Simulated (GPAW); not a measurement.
**Work function of 1T-PtTe2 monolayer at several levels**

Aim: the work function of both faces of 1T-PtTe2 monolayer, and its spread over functionals and bases. Where a layer proves gapped, the work function hangs on where the smearing puts the Fermi level, and the band edges take its place.

Calculated with GPAW 26.7.0; GPAW, PAW setups; layer in a repeated cell with vacuum, relaxation of atoms and in-plane cell, in the first sound run; inputs show where later runs differ.

**1. The starting structure**

The cell holds 3 atoms: 2 Te and 1 Pt. Its edges and angles: a = 4.020 Å, b = 4.020 Å, c = 18.448 Å, α = 90.0°, β = 90.0°, γ = 120.0°. Vacuum lies along c.

**2. Relaxing the atoms**

Forces are removed first; all later runs use this geometry.

Contents of run.py:

```python
import json
import numpy as np
from ase import Atoms
from ase.filters import FrechetCellFilter
from ase.optimize import BFGS
from gpaw import GPAW, PW

slab = Atoms(
    ['Te', 'Pt', 'Te'],
    positions=[
        [2.01000, 1.16047, 8.00000],
        [0.00000, 0.00000, 9.22416],
        [-0.00000, 2.32095, 10.44833]],
    cell=[[4.02, 0.0, 0.0], [-2.01, 3.48142, 0.0], [0.0, 0.0, 18.4483]],
    pbc=[True, True, True])

slab.calc = GPAW(mode=PW(600), xc='PBE', kpts={'size': (9, 9, 1), 'gamma': True},
                 occupations={'name': 'fermi-dirac', 'width': 0.05}, nbands='160%',
                 convergence={'density': 1e-05}, maxiter=200,
                 symmetry={'tolerance': 1e-3}, txt='slab.txt')
result = {}
# The in-plane cell is free; stress needs a cell that repeats along all three vectors
path = []
opt = BFGS(FrechetCellFilter(slab, mask=[1, 1, 0, 0, 0, 1]), maxstep=0.2)
opt.attach(lambda: path.append((slab.get_potential_energy(), slab.positions.tolist(), slab.get_forces().tolist())))
result['relaxed'] = bool(opt.run(fmax=0.02, steps=45))
result['path'] = path
result['cell'] = slab.cell.tolist()
print('in-plane lattice', slab.cell.cellpar().round(4)[[0, 1, 5]])
energy = slab.get_potential_energy()
fermi = slab.calc.get_fermi_level()
v = slab.calc.get_electrostatic_potential().mean((0, 1)) - fermi
n = slab.calc.get_pseudo_density().mean((0, 1))
L = slab.cell[2, 2]
z = np.arange(len(v)) * L / len(v)
low, high = slab.positions[:, 2].min(), slab.positions[:, 2].max()
below, above = np.interp([low - 5.8, high + 5.8], z, v)
slopes = [np.interp(x, z, np.gradient(v, z)) for x in (low - 5.8, high + 5.8)]
eps = np.array([[slab.calc.get_eigenvalues(k, s) for k in range(len(slab.calc.get_ibz_k_points()))]
                for s in range(slab.calc.get_number_of_spins())]) - fermi
top, bottom = eps[eps < 0].max(), eps[eps > 0].min()
dipole = slab.get_dipole_moment()[2]
print(f'energy {energy:.4f} eV, Fermi level {fermi:.4f} eV, dipole {dipole:.5f} e A')
print(f'potential 5.8 A off the faces, from the Fermi level: lower {below:.4f} eV, upper {above:.4f} eV')
print(f'slope of the potential there: lower {slopes[0]:.5f}, upper {slopes[1]:.5f} eV/A')
print(f'nearest levels on the mesh: {top:.4f} and {bottom:.4f} eV')
print('magnetic moment', round(slab.get_magnetic_moment(), 3))
result.update(energy=energy, fermi=fermi, dipole=dipole, below=below, above=above, slopes=slopes, edges=[top, bottom],
              z=z.tolist(), v=v.tolist(), n=n.tolist(), positions=slab.positions.tolist(),
              forces=slab.get_forces(apply_constraint=False).tolist(), moments=slab.get_magnetic_moments().tolist())
json.dump(result, open('result.json', 'w'))
```

Started as:

```sh
> OMP_NUM_THREADS=1 OPENBLAS_NUM_THREADS=1 python run.py
```

Log:

```text
Step          Energy          fmax
BFGS:    0      -13.655730        1.933223
BFGS:    1      -13.791585        1.365875
BFGS:    2      -13.912136        0.400879
BFGS:    3      -13.920694        0.328156
BFGS:    4      -13.930199        0.402112
BFGS:    5      -13.942370        0.367847
BFGS:    6      -13.951449        0.199208
BFGS:    7      -13.954280        0.054358
BFGS:    8      -13.954555        0.006959
in-plane lattice [  4.0138   4.0138 120.    ]
energy -13.9545 eV, Fermi level -0.7455 eV, dipole -0.00018 e A
potential 5.8 A off the faces, from the Fermi level: lower 4.4372 eV, upper 4.4363 eV
slope of the potential there: lower 0.00027, upper 0.00018 eV/A
nearest levels on the mesh: -0.3348 and 0.3947 eV
magnetic moment 0.0
```

Elapsed: 6.2 min, on 1 thread of Arm Neoverse V2, shared host; peak memory 0.38 GiB.

This step gave:

* dipole along the normal: -1.85e-4 e·Å
* levels nearest the Fermi level on the mesh: -0.3348, 0.3947 eV from the Fermi level

Electrostatic potential energy of an electron (without an applied field's), less the Fermi level, planar mean against z:

```
z (Å)  electrostatic potential energy of an electron (without an applied field's), less the Fermi level, planar mean (eV)
    0                                                                                                                4.44
    1                                                                                                                4.44
    2                                                                                                                4.44
    3                                                                                                                4.44
    4                                                                                                                4.44
    5                                                                                                                4.41
    6                                                                                                                4.08
    7                                                                                                              -0.545
    8                                                                                                               -14.9
    9                                                                                                               -11.4
   10                                                                                                               -7.97
   11                                                                                                               -9.33
   12                                                                                                                3.27
   13                                                                                                                4.35
   14                                                                                                                4.43
   15                                                                                                                4.44
   16                                                                                                                4.44
   17                                                                                                                4.44
   18                                                                                                                4.44
```

The pseudo valence density, planar mean oscillates, so the rows of the table below give means over windows of 1 Å about each position, cut where the curve ends. Its maxima inside the range that stand out by 2 % of the span (Å: e/Å³): 7.4: 0.233, 9.3: 1.20, 11.1: 0.233. Its minima: 7.7: 0.112, 10.7: 0.112.

Table of pseudo valence density, planar mean by z; means over each step:

```
z (Å)  pseudo valence density, planar mean (e/Å³)
    4                                      9.9e-5
    5                                     0.00131
    6                                      0.0186
    7                                       0.155
    8                                       0.239
    9                                       0.894
   10                                       0.458
   11                                       0.177
   12                                      0.0591
   13                                     0.00429
   14                                      3.1e-4
   15                                      2.4e-5
```

The relaxation lowered the energy of the cell by 0.299 eV (energies extrapolated to zero smearing; the optimiser's log prints free energies). The largest force left on a free atom is 0.0070 eV/Å.

**3. The slab's potential**

The work function is the vacuum plateau of the electrostatic potential less the Fermi level; a dipole layer lets the two faces have plateaus of their own.

This step: GPAW, PAW setups; slab in vacuum (GPAW 26.7.0).

The cell differs from the one that the last finished run ended in (c 18.448 → 18.778 Å).

Edit run.py of step 2 so:

```diff
@@ -3,4 +3,2 @@
 from ase import Atoms
-from ase.filters import FrechetCellFilter
-from ase.optimize import BFGS
 from gpaw import GPAW, PW
@@ -10,21 +8,14 @@
     positions=[
-        [2.01000, 1.16047, 8.00000],
-        [0.00000, 0.00000, 9.22416],
-        [-0.00000, 2.32095, 10.44833]],
-    cell=[[4.02, 0.0, 0.0], [-2.01, 3.48142, 0.0], [0.0, 0.0, 18.4483]],
-    pbc=[True, True, True])
+        [2.00688, 1.15867, 8.00000],
+        [-0.00000, -0.00000, 9.38908],
+        [0.00000, 2.31734, 10.77817]],
+    cell=[[4.01375, 0.0, 0.0], [-2.00688, 3.47601, 0.0], [0.0, 0.0, 18.7782]],
+    pbc=[True, True, False])
 
-slab.calc = GPAW(mode=PW(600), xc='PBE', kpts={'size': (9, 9, 1), 'gamma': True},
+slab.calc = GPAW(mode=PW(400), xc='PBE', kpts={'size': (9, 9, 1), 'gamma': True},
                  occupations={'name': 'fermi-dirac', 'width': 0.05}, nbands='160%',
                  convergence={'density': 1e-05}, maxiter=200,
+                 poissonsolver={'dipolelayer': 'xy'},
                  symmetry={'tolerance': 1e-3}, txt='slab.txt')
 result = {}
-# The in-plane cell is free; stress needs a cell that repeats along all three vectors
-path = []
-opt = BFGS(FrechetCellFilter(slab, mask=[1, 1, 0, 0, 0, 1]), maxstep=0.2)
-opt.attach(lambda: path.append((slab.get_potential_energy(), slab.positions.tolist(), slab.get_forces().tolist())))
-result['relaxed'] = bool(opt.run(fmax=0.02, steps=45))
-result['path'] = path
-result['cell'] = slab.cell.tolist()
-print('in-plane lattice', slab.cell.cellpar().round(4)[[0, 1, 5]])
 energy = slab.get_potential_energy()
```

Log:

```text
energy -13.8978 eV, Fermi level -0.8093 eV, dipole -0.00095 e A
potential 5.8 A off the faces, from the Fermi level: lower 4.4336 eV, upper 4.4387 eV
slope of the potential there: lower 0.00003, upper -0.00003 eV/A
nearest levels on the mesh: -0.3347 and 0.3947 eV
magnetic moment 0.0
```

The job ended after 25 s (1 thread; peak memory 0.21 GiB).

This step gave:

| Property | Result |
| --- | --- |
| dipole along the normal | -9.46e-4 e·Å |
| levels nearest the Fermi level on the mesh | -0.3347, 0.3947 eV from the Fermi level |
| upper work function | 4.439 eV |
| lower work function | 4.434 eV |
| upper ionisation energy | 4.773 eV |

The electrostatic potential energy of an electron (without an applied field's), less the Fermi level, planar mean by z:

z (Å), electrostatic potential energy of an electron (without an applied field's), less the Fermi level, planar mean (eV) and a bar from the least value:
```
      0.0        4.4 ##############################
      0.5        4.4 ##############################
      1.0        4.4 ##############################
      1.5        4.4 ##############################
      2.0        4.4 ##############################
      2.5        4.4 ##############################
      3.0        4.4 ##############################
      3.5        4.4 ##############################
      4.0        4.4 ##############################
      4.5        4.4 ##############################
      5.0        4.4 ##############################
      5.5        4.4 ##############################
      6.0        4.2 ##############################
      6.5        3.6 #############################
      7.0        1.2 #########################
      7.5       -6.6 ##############
      8.0      -15.8 
      8.5       -9.2 ##########
      9.0       -9.4 #########
      9.5      -12.4 #####
     10.0       -7.6 ############
     10.5      -13.0 ####
     11.0      -13.2 ####
     11.5       -2.2 ####################
     12.0        2.6 ###########################
     12.5        4.0 #############################
     13.0        4.3 ##############################
     13.5        4.4 ##############################
     14.0        4.4 ##############################
     14.5        4.4 ##############################
     15.0        4.4 ##############################
     15.5        4.4 ##############################
     16.0        4.4 ##############################
     16.5        4.4 ##############################
     17.0        4.4 ##############################
     17.5        4.4 ##############################
     18.0        4.4 ##############################
     18.5        4.4 ##############################
```

The pseudo valence density, planar mean oscillates, so the rows of the table below give means over windows of 1 Å about each position, cut where the curve ends. Its maxima inside the range that stand out by 2 % of the span (Å: e/Å³): 7.5: 0.235, 9.4: 1.24, 11.3: 0.235. Its minima: 7.9: 0.106, 10.8: 0.106.

The pseudo valence density, planar mean by z; means over each step:

z (Å), pseudo valence density, planar mean (e/Å³) and a bar:
```
        4       0.00 
        5       0.00 
        6       0.01 
        7       0.13 #####
        8       0.21 ########
        9       0.78 ##############################
       10       0.60 #######################
       11       0.18 #######
       12       0.08 ###
       13       0.01 
       14       0.00 
       15       0.00
```

The layer is gapped, so the Fermi level lies somewhere inside the gap, set by smearing and numerics, and these work functions are no property of the material; the band edges below the vacuum level are. The potential is flat to 3.0e-5 eV/Å where it is read, so the vacuum is wide enough.

**4. Self-consistent run: xc = "revPBE"**

The same geometry under revPBE, to see how far the functional moves the levels against the vacuum.

Edit run.py of step 3 so:

```diff
@@ -14,3 +14,3 @@
 
-slab.calc = GPAW(mode=PW(400), xc='PBE', kpts={'size': (9, 9, 1), 'gamma': True},
+slab.calc = GPAW(mode=PW(400), xc='revPBE', kpts={'size': (9, 9, 1), 'gamma': True},
                  occupations={'name': 'fermi-dirac', 'width': 0.05}, nbands='160%',
```

Log:

```text
energy -12.8568 eV, Fermi level -0.7089 eV, dipole -0.00094 e A
potential 5.8 A off the faces, from the Fermi level: lower 4.3251 eV, upper 4.3302 eV
slope of the potential there: lower 0.00002, upper -0.00002 eV/A
nearest levels on the mesh: -0.3486 and 0.4095 eV
magnetic moment 0.0
```

Wall time 25 s (1 thread); peak memory 0.21 GiB.

This step gave:

```
dipole along the normal                    : -9.44e-4 e·Å
levels nearest the Fermi level on the mesh : -0.3486, 0.4095 eV from the Fermi level
upper work function                        : 4.330 eV
lower work function                        : 4.325 eV
upper ionisation energy                    : 4.679 eV
```

The electrostatic potential energy of an electron (without an applied field's), less the Fermi level, planar mean by z:

```
z (Å)  electrostatic potential energy of an electron (without an applied field's), less the Fermi level, planar mean (eV)
    0                                                                                                                4.33
    1                                                                                                                4.33
    2                                                                                                                4.33
    3                                                                                                                4.33
    4                                                                                                                4.32
    5                                                                                                                4.31
    6                                                                                                                4.10
    7                                                                                                                1.09
    8                                                                                                               -15.9
    9                                                                                                               -9.46
   10                                                                                                               -7.67
   11                                                                                                               -13.2
   12                                                                                                                2.54
   13                                                                                                                4.20
   14                                                                                                                4.32
   15                                                                                                                4.33
   16                                                                                                                4.33
   17                                                                                                                4.33
   18                                                                                                                4.33
```

The pseudo valence density, planar mean by z:

```
z (Å)  pseudo valence density, planar mean (e/Å³)
 0.00                                           0
 0.63                                           0
 1.25                                           0
 1.88                                           0
 2.50                                           0
 3.13                                      6.1e-6
 3.76                                      2.7e-5
 4.38                                      1.3e-4
 5.22                                     0.00108
 5.84                                     0.00569
 6.47                                      0.0312
 7.09                                       0.144
 7.72                                       0.182
 8.35                                       0.303
 8.97                                       0.695
 9.60                                        1.05
10.22                                       0.407
10.85                                       0.106
11.48                                       0.205
12.10                                      0.0537
12.73                                      0.0100
13.35                                     0.00186
14.19                                      2.2e-4
14.81                                      4.7e-5
15.44                                      9.7e-6
16.07                                      2.5e-6
16.69                                           0
17.32                                           0
17.94                                           0
18.57                                           0
```

Force by atom:

```
atom  x (eV/Å)  y (eV/Å)  z (eV/Å)   size
 Te1     0.000     0.000    -0.144  0.144
 Pt2     0.000     0.000     0.000  0.000
 Te3     0.000     0.000     0.144  0.144
```

The highest filled level lies 0.349 eV under the Fermi level, so the ionisation energy from the upper face is 4.330 + 0.349 = 4.679 eV, against 4.773 eV in the base run.

[end of part 1 of 2]

[Logs are printed without paths, hosts, clocks, repeated set-up lines and the standing remarks that a program may print on its own settings, such as how far it seeks lower states.]

[Hosts, paths, dates, database ids (printed as entryN), source tags and the programs' standing remarks are cut or masked in the printed files.]
